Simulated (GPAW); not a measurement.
# Ti2CCl2 MXene monolayer: simulated STM images

Aim: Tersoff-Hamann images of Ti2CCl2 MXene monolayer at several biases.

Calculated with GPAW 26.7.0; GPAW, PAW setups; layer in a repeated cell with vacuum, relaxation of atoms and in-plane cell, in the first sound run; inputs show where later runs differ.

**1. The starting structure**

The cell holds 5 atoms: 2 Cl, 2 Ti and 1 C. Cell: a = 3.100 Å, b = 3.100 Å, c = 23.822 Å, α = 90.0°, β = 90.0°, γ = 120.0°. Vacuum lies along c.

**2. Relaxing the atoms**

The atoms are relaxed first, since the surface dipole, and with it the work function, follows the positions of the outer layers.

Input file run.py:

```python
import json
import numpy as np
from ase import Atoms
from ase.filters import FrechetCellFilter
from ase.optimize import BFGS
from gpaw import GPAW, PW

slab = Atoms(
    ['Cl', 'Ti', 'C', 'Ti', 'Cl'],
    positions=[
        [-0.00000, 1.78992, 9.00000],
        [1.55012, 0.89496, 10.68753],
        [0.00000, 0.00000, 11.91081],
        [-0.00000, 1.78992, 13.13408],
        [1.55012, 0.89496, 14.82161]],
    cell=[[3.10024, 0.0, 0.0], [-1.55012, 2.68489, 0.0], [0.0, 0.0, 23.8216]],
    pbc=[True, True, True])

slab.calc = GPAW(mode=PW(600), xc='PBE', kpts={'size': (12, 12, 1), 'gamma': True},
                 occupations={'name': 'fermi-dirac', 'width': 0.05}, nbands='160%',
                 convergence={'density': 1e-05}, maxiter=200,
                 symmetry={'tolerance': 1e-3}, txt='slab.txt')
result = {}
# The in-plane cell is free; stress needs a cell that repeats along all three vectors
path = []
opt = BFGS(FrechetCellFilter(slab, mask=[1, 1, 0, 0, 0, 1]), maxstep=0.2)
opt.attach(lambda: path.append((slab.get_potential_energy(), slab.positions.tolist(), slab.get_forces().tolist())))
result['relaxed'] = bool(opt.run(fmax=0.02, steps=45))
result['path'] = path
result['cell'] = slab.cell.tolist()
print('in-plane lattice', slab.cell.cellpar().round(4)[[0, 1, 5]])
energy = slab.get_potential_energy()
fermi = slab.calc.get_fermi_level()
v = slab.calc.get_electrostatic_potential().mean((0, 1)) - fermi
n = slab.calc.get_pseudo_density().mean((0, 1))
L = slab.cell[2, 2]
z = np.arange(len(v)) * L / len(v)
low, high = slab.positions[:, 2].min(), slab.positions[:, 2].max()
below, above = np.interp([low - 6.8, high + 6.8], z, v)
slopes = [np.interp(x, z, np.gradient(v, z)) for x in (low - 6.8, high + 6.8)]
eps = np.array([[slab.calc.get_eigenvalues(k, s) for k in range(len(slab.calc.get_ibz_k_points()))]
                for s in range(slab.calc.get_number_of_spins())]) - fermi
top, bottom = eps[eps < 0].max(), eps[eps > 0].min()
dipole = slab.get_dipole_moment()[2]
print(f'energy {energy:.4f} eV, Fermi level {fermi:.4f} eV, dipole {dipole:.5f} e A')
print(f'potential 6.8 A off the faces, from the Fermi level: lower {below:.4f} eV, upper {above:.4f} eV')
print(f'slope of the potential there: lower {slopes[0]:.5f}, upper {slopes[1]:.5f} eV/A')
print(f'nearest levels on the mesh: {top:.4f} and {bottom:.4f} eV')
print('magnetic moment', round(slab.get_magnetic_moment(), 3))
result.update(energy=energy, fermi=fermi, dipole=dipole, below=below, above=above, slopes=slopes, edges=[top, bottom],
              z=z.tolist(), v=v.tolist(), n=n.tolist(), positions=slab.positions.tolist(),
              forces=slab.get_forces(apply_constraint=False).tolist(), moments=slab.get_magnetic_moments().tolist())
json.dump(result, open('result.json', 'w'))
```

Launch:

```sh
OMP_NUM_THREADS=1 OPENBLAS_NUM_THREADS=1 python run.py
```

The program printed:

```text
Step          Energy          fmax
BFGS:    0      -32.646736        1.901930
BFGS:    1      -32.750741        1.172847
BFGS:    2      -32.862900        0.676151
BFGS:    3      -32.901560        0.644557
BFGS:    4      -32.964629        0.836649
BFGS:    5      -33.023121        0.702066
BFGS:    6      -33.061071        0.210332
BFGS:    7      -33.063641        0.124160
BFGS:    8      -33.064445        0.105039
BFGS:    9      -33.065367        0.118928
BFGS:   10      -33.065795        0.060694
BFGS:   11      -33.065947        0.010137
in-plane lattice [  3.2307   3.2307 120.    ]
energy -33.0565 eV, Fermi level -0.1938 eV, dipole 0.00020 e A
potential 6.8 A off the faces, from the Fermi level: lower 4.6194 eV, upper 4.6187 eV
slope of the potential there: lower 0.00017, upper 0.00013 eV/A
nearest levels on the mesh: -0.0122 and 0.0113 eV
magnetic moment 0.0
```

Run time: 13 min. Hardware: 1 thread of Intel Xeon Platinum 8375C at 2.90GHz (Ice Lake), shared host; peak memory 0.47 GiB.

This run has no spin polarisation, although Ti can carry a moment.

This step gave:

- dipole along the normal: 2.02e-4 e·Å
- levels nearest the Fermi level on the mesh: -0.01225, 0.01130 eV from the Fermi level

The electrostatic potential energy of an electron (without an applied field's), less the Fermi level, planar mean oscillates, so the rows of the table below give means over windows of 1.59 Å about each position, cut where the curve ends. Its maxima inside the range that stand out by 2 % of the span (Å: eV): 9.9: -3.77, 11.5: -7.94, 12.4: -7.94, 13.9: -3.77. Its minima: 9.2: -18.7, 10.9: -16.3, 11.9: -11.7, 13.0: -16.3, 14.6: -18.7.

Electrostatic potential energy of an electron (without an applied field's), less the Fermi level, planar mean against z; means over each step:

z (Å), electrostatic potential energy of an electron (without an applied field's), less the Fermi level, planar mean (eV) and a bar from the least value:
```
     0.80        4.6 ##############################
     2.39        4.6 ##############################
     3.98        4.6 ##############################
     5.57        4.6 ##############################
     7.16        4.5 ##############################
     8.75       -7.1 ######
    10.34       -9.7 
    11.93       -9.7 
    13.52       -9.6 
    15.11       -6.8 ######
    16.70        4.5 ##############################
    18.29        4.6 ##############################
    19.88        4.6 ##############################
    21.47        4.6 ##############################
    23.06        4.6 ##############################
```

The pseudo valence density, planar mean oscillates, so the rows of the table below give means over windows of 1.41 Å about each position, cut where the curve ends. Its maxima inside the range that stand out by 2 % of the span (Å: e/Å³): 9.4: 0.548, 10.8: 1.36, 13.1: 1.36, 14.5: 0.548. Its minima: 10.1: 0.335, 11.8: 0.540, 13.8: 0.335.

Pseudo valence density, planar mean against z; means over each step:

z (Å), pseudo valence density, planar mean (e/Å³) and a bar:
```
     4.93       0.00 
     6.34       0.00 
     7.75       0.07 ##
     9.16       0.47 #################
    10.57       0.85 ##############################
    11.98       0.62 ######################
    13.39       0.79 ############################
    14.80       0.45 ################
    16.21       0.04 #
    17.62       0.00 
    19.03       0.00
```

The relaxation lowered the energy of the cell by 0.419 eV (energies extrapolated to zero smearing; the optimiser's log prints free energies). The largest force left on a free atom is 0.010 eV/Å.

**3. Plane waves, PBE**

With the geometry fixed, the planar mean of the potential gives the vacuum level on each side.

This step: GPAW, PAW setups; slab in vacuum (GPAW 26.7.0).

The cell differs from the one that the last finished run ended in (c 23.822 → 23.549 Å).

Input file run.py:

```python
import json
import numpy as np
from ase import Atoms
from ase.dft.stm import STM
from gpaw import GPAW, PW

slab = Atoms(
    ['Cl', 'Ti', 'C', 'Ti', 'Cl'],
    positions=[
        [-0.00000, 1.86523, 9.00000],
        [1.61534, 0.93261, 10.68378],
        [-0.00000, 0.00000, 11.77440],
        [-0.00000, 1.86523, 12.86501],
        [1.61534, 0.93261, 14.54879]],
    cell=[[3.23068, -0.0, 0.0], [-1.61534, 2.79785, 0.0], [0.0, 0.0, 23.5488]],
    pbc=[True, True, False])

slab.calc = GPAW(mode=PW(500), xc='PBE', kpts={'size': (12, 12, 1), 'gamma': True},
                 occupations={'name': 'fermi-dirac', 'width': 0.05}, nbands='160%',
                 convergence={'density': 1e-05}, maxiter=200,
                 poissonsolver={'dipolelayer': 'xy'},
                 symmetry={'tolerance': 1e-3}, txt='slab.txt')
result = {}
energy = slab.get_potential_energy()
fermi = slab.calc.get_fermi_level()
v = slab.calc.get_electrostatic_potential().mean((0, 1)) - fermi
n = slab.calc.get_pseudo_density().mean((0, 1))
L = slab.cell[2, 2]
z = np.arange(len(v)) * L / len(v)
low, high = slab.positions[:, 2].min(), slab.positions[:, 2].max()
below, above = np.interp([low - 6.8, high + 6.8], z, v)
slopes = [np.interp(x, z, np.gradient(v, z)) for x in (low - 6.8, high + 6.8)]
eps = np.array([[slab.calc.get_eigenvalues(k, s) for k in range(len(slab.calc.get_ibz_k_points()))]
                for s in range(slab.calc.get_number_of_spins())]) - fermi
top, bottom = eps[eps < 0].max(), eps[eps > 0].min()
dipole = slab.get_dipole_moment()[2]
print(f'energy {energy:.4f} eV, Fermi level {fermi:.4f} eV, dipole {dipole:.5f} e A')
print(f'potential 6.8 A off the faces, from the Fermi level: lower {below:.4f} eV, upper {above:.4f} eV')
print(f'slope of the potential there: lower {slopes[0]:.5f}, upper {slopes[1]:.5f} eV/A')
print(f'nearest levels on the mesh: {top:.4f} and {bottom:.4f} eV')
print('magnetic moment', round(slab.get_magnetic_moment(), 3))
result.update(energy=energy, fermi=fermi, dipole=dipole, below=below, above=above, slopes=slopes, edges=[top, bottom],
              z=z.tolist(), v=v.tolist(), n=n.tolist(), positions=slab.positions.tolist(),
              forces=slab.get_forces(apply_constraint=False).tolist(), moments=slab.get_magnetic_moments().tolist())

# Images need the states of the whole zone, up to time reversal
slab.calc = slab.calc.fixed_density(symmetry={'point_group': False}, txt='states.txt', nbands='280%',
                                    convergence={'bands': 'CBM+2.3'})
stm = STM(slab)
result['stm'] = []
for bias in [-1.5, 2.0]:
    height = high + 4.0
    current = stm.get_averaged_current(bias, height)
    x, y, h = stm.scan(bias, current)
    i, f = divmod(height / L * stm.ldos.shape[2], 1)
    I = abs((1 - f) * stm.ldos[:, :, int(i)] + f * stm.ldos[:, :, int(i) + 1])
    print(f'bias {bias} V: mean current at 4.0 A {current:.4e}, corrugation {np.ptp(h):.4f} A')
    result['stm'].append(dict(bias=bias, current=current, h=(h - high).tolist(), I=I.tolist()))
json.dump(result, open('result.json', 'w'))
```

The program printed:

```text
energy -32.9893 eV, Fermi level -0.1425 eV, dipole -0.00010 e A
potential 6.8 A off the faces, from the Fermi level: lower 4.6178 eV, upper 4.6206 eV
slope of the potential there: lower 0.00001, upper -0.00001 eV/A
nearest levels on the mesh: -0.0122 and 0.0114 eV
magnetic moment 0.0
bias -1.5 V: mean current at 4.0 A 4.5684e-07, corrugation 0.1778 A
bias 2.0 V: mean current at 4.0 A 1.0093e-05, corrugation 0.0394 A
```

Run time: 5.5 min. Hardware: 1 thread; peak memory 0.81 GiB.

Numbers from this step:

* dipole along the normal: -1.02e-4 e·Å
* levels nearest the Fermi level on the mesh: -0.01222, 0.01135 eV from the Fermi level
* upper work function: 4.621 eV
* lower work function: 4.618 eV
* corrugation -1.5: 0.1778 Å
* corrugation 2: 0.03939 Å

The electrostatic potential energy of an electron (without an applied field's), less the Fermi level, planar mean by z:

| z (Å) | electrostatic potential energy of an electron (without an applied field's), less the Fermi level, planar mean (eV) |
| --- | --- |
| 0.0 | 4.62 |
| 0.5 | 4.62 |
| 1.0 | 4.62 |
| 1.5 | 4.62 |
| 2.0 | 4.62 |
| 2.5 | 4.62 |
| 3.0 | 4.62 |
| 3.5 | 4.62 |
| 4.0 | 4.62 |
| 4.5 | 4.62 |
| 5.0 | 4.62 |
| 5.5 | 4.62 |
| 6.0 | 4.62 |
| 6.5 | 4.61 |
| 7.0 | 4.56 |
| 7.5 | 4.33 |
| 8.0 | 2.99 |
| 8.5 | -4.12 |
| 9.0 | -18.6 |
| 9.5 | -6.46 |
| 10.0 | -5.15 |
| 10.5 | -14.7 |
| 11.0 | -12.4 |
| 11.5 | -8.79 |
| 12.0 | -9.43 |
| 12.5 | -11.4 |
| 13.0 | -15.5 |
| 13.5 | -5.81 |
| 14.0 | -5.61 |
| 14.5 | -18.6 |
| 15.0 | -5.53 |
| 15.5 | 2.68 |
| 16.0 | 4.28 |
| 16.5 | 4.56 |
| 17.0 | 4.61 |
| 17.5 | 4.62 |
| 18.0 | 4.62 |
| 18.5 | 4.62 |
| 19.0 | 4.62 |
| 19.5 | 4.62 |
| 20.0 | 4.62 |
| 20.5 | 4.62 |
| 21.0 | 4.62 |
| 21.5 | 4.62 |
| 22.0 | 4.62 |
| 22.5 | 4.62 |
| 23.0 | 4.62 |

The pseudo valence density, planar mean oscillates, so the rows of the table below give means over windows of 1.51 Å about each position, cut where the curve ends. Its maxima inside the range that stand out by 2 % of the span (Å: e/Å³): 9.2: 0.551, 10.7: 1.38, 12.8: 1.38, 14.3: 0.551. Its minima: 9.8: 0.340, 11.9: 0.540, 13.8: 0.340.

Pseudo valence density, planar mean against z; means over each step:

z (Å), pseudo valence density, planar mean (e/Å³) and a bar:
```
     5.29       0.00 
     6.80       0.00 
     8.31       0.28 ##########
     9.82       0.57 ####################
    11.33       0.80 ###########################
    12.84       0.87 ##############################
    14.35       0.46 ################
    15.86       0.09 ###
    17.37       0.00 
    18.88       0.00
```

Tip height over the top atom over a1 and a2. Sample bias -1.5 V, constant current at the mean current 4.0 Å over the top atom.

Values in Å, 12 rows by 16 columns, each cell a mean:
```
4.02 4.01 4.00 3.99 3.98 3.97 3.97 3.97 3.97 3.97 3.98 3.99 4.00 4.00 4.01 4.02
4.01 4.00 3.99 3.97 3.95 3.94 3.93 3.93 3.93 3.95 3.96 3.98 3.99 4.00 4.01 4.01
4.00 3.99 3.96 3.94 3.92 3.90 3.90 3.90 3.92 3.94 3.97 3.99 4.00 4.01 4.02 4.01
4.00 3.97 3.95 3.92 3.90 3.89 3.89 3.90 3.92 3.95 3.98 4.00 4.01 4.02 4.02 4.01
4.00 3.97 3.94 3.91 3.90 3.90 3.91 3.93 3.96 3.99 4.01 4.03 4.04 4.04 4.03 4.02
4.00 3.97 3.94 3.92 3.91 3.91 3.94 3.97 4.00 4.02 4.04 4.05 4.05 4.05 4.04 4.02
4.00 3.97 3.95 3.94 3.94 3.96 3.98 4.00 4.03 4.04 4.06 4.06 4.06 4.05 4.04 4.02
4.00 3.98 3.97 3.97 3.97 3.99 4.01 4.03 4.05 4.06 4.07 4.07 4.06 4.05 4.04 4.02
4.00 3.99 3.99 3.99 4.00 4.01 4.03 4.05 4.06 4.06 4.06 4.06 4.06 4.05 4.03 4.01
4.00 4.00 4.00 4.01 4.01 4.02 4.03 4.05 4.05 4.05 4.05 4.05 4.04 4.03 4.02 4.01
4.01 4.01 4.01 4.02 4.02 4.02 4.02 4.03 4.03 4.03 4.03 4.03 4.02 4.02 4.02 4.01
4.02 4.02 4.01 4.01 4.00 4.00 4.00 4.01 4.01 4.01 4.01 4.01 4.00 4.01 4.01 4.02
```
Columns: a1 from 0 to 0.944; rows upwards: a2 from 0 to 0.944.

Local density of states summed over the bias window over a1 and a2. Sample bias -1.5 V, constant height 4.0 Å over the top atom.

Ten even steps from '_' (3.63 × 1e-7 arbitrary) to '@' (5.54 × 1e-7 arbitrary):
```
++++++====----------------====++++++
++++====--::....::....::--====++++++
++====--::..________..::--====++++++
====--::..__________..::--====++**++
==--::..____________..::--==++****++
==--::______________::--==++******++
==--..____________..--==****####****
==--::__________::--==**####%%####**
++--..________..--++**##%%%%%%%%##**
==--::......::--==**##%%%%@@%%%%##**
==--::::::::--==**##%%@@@@@@@@%%##**
==----------==**##%%%%@@@@@@%%%%##**
============++**##%%@@@@@@@@%%##**++
==========++**##%%%%%%@@%%%%%%##**++
++++++++++****####%%%%%%%%####****++
++++++++**++****##########****++**++
++++++++++++++************++++++++++
**++++++==========++==========++++++
```
Columns: a1 from 0 to 0.944; rows upwards: a2 from 0 to 0.944.

Tip height over the top atom over a1 and a2. Sample bias 2 V, constant current at the mean current 4.0 Å over the top atom.

Ten even steps from '_' (3.986 Å) to '@' (4.025 Å):
```
::::::....::------------::....::::::
::::..____..::::::::::..____..::::::
::..________........________..::::::
::..______________________..::::--::
--::..________________..::----------
==--::..__________..::--============
==--::..________..::--==++++++++++++
==--::..______..::--==++****##****++
----::..____..::----==**##%%%%##**==
==--::______::--====**##%%%%%%##**==
==--..____..--==++**##%%@@@@%%##**++
==::______::==++**##%%@@@@@@%%##**++
--..____..--==++**%%%%@@@@%%%%**++==
::......::--==++##%%%%%%%%%%##++==--
::::::::::--==++**########**++==--::
::::::::----==++**********++==----::
::::::::::--==++++====++++==--::::::
::::::::::--======--======--::::::::
```
Columns: a1 from 0 to 0.944; rows upwards: a2 from 0 to 0.944.

Local density of states summed over the bias window over a1 and a2. Sample bias 2 V, constant height 4.0 Å over the top atom.

Ten even steps from '0' (0.98 × 1e-5 arbitrary) to '9' (1.07 × 1e-5 arbitrary):
```
111112332233211111
211001222221001122
210000011000001222
210000000000012222
221000000001222332
332000000023334443
432100001234455554
322100012234566654
322000022345677654
332000233457888754
431001344578998754
320002345689998654
210012356789987653
211122456788876542
211223456677665432
212223455555554322
112222344444432222
112222343334322221
```
Columns: a1 from 0 to 0.944; rows upwards: a2 from 0 to 0.944.

The potential is flat to 1.3e-5 eV/Å where it is read, so the vacuum is wide enough.

**4. Results**

```
work function, both faces : 4.62 eV
dipole along the normal   : -1.0e-4 e Å
corrugation at -1.5 V     : 0.178 Å
corrugation at 2 V        : 0.0394 Å
```

In words: The corrugation at constant current is largest at -1.5 V, where the tip height varies by 0.18 Å over the cell. Negative sample bias images filled states, positive bias empty ones. The images are of Tersoff-Hamann type: an s-wave tip, no tip-sample forces, heights closer than in a microscope. The starting lattice was a guess from atomic radii; the relaxation moved it by 4 %. The runs had no spin polarisation, so a magnetic state, which thin layers of d-metal atoms can have, wasn't tested. The layer's cell and atoms come from the relaxation; spin-orbit coupling and temperature are left out.

[Logs are printed without paths, hosts, clocks, repeated set-up lines and the standing remarks that a program may print on its own settings, such as how far it seeks lower states.]

[Hosts, paths, dates, database ids (printed as entryN), source tags and the programs' standing remarks are cut or masked in the printed files.]
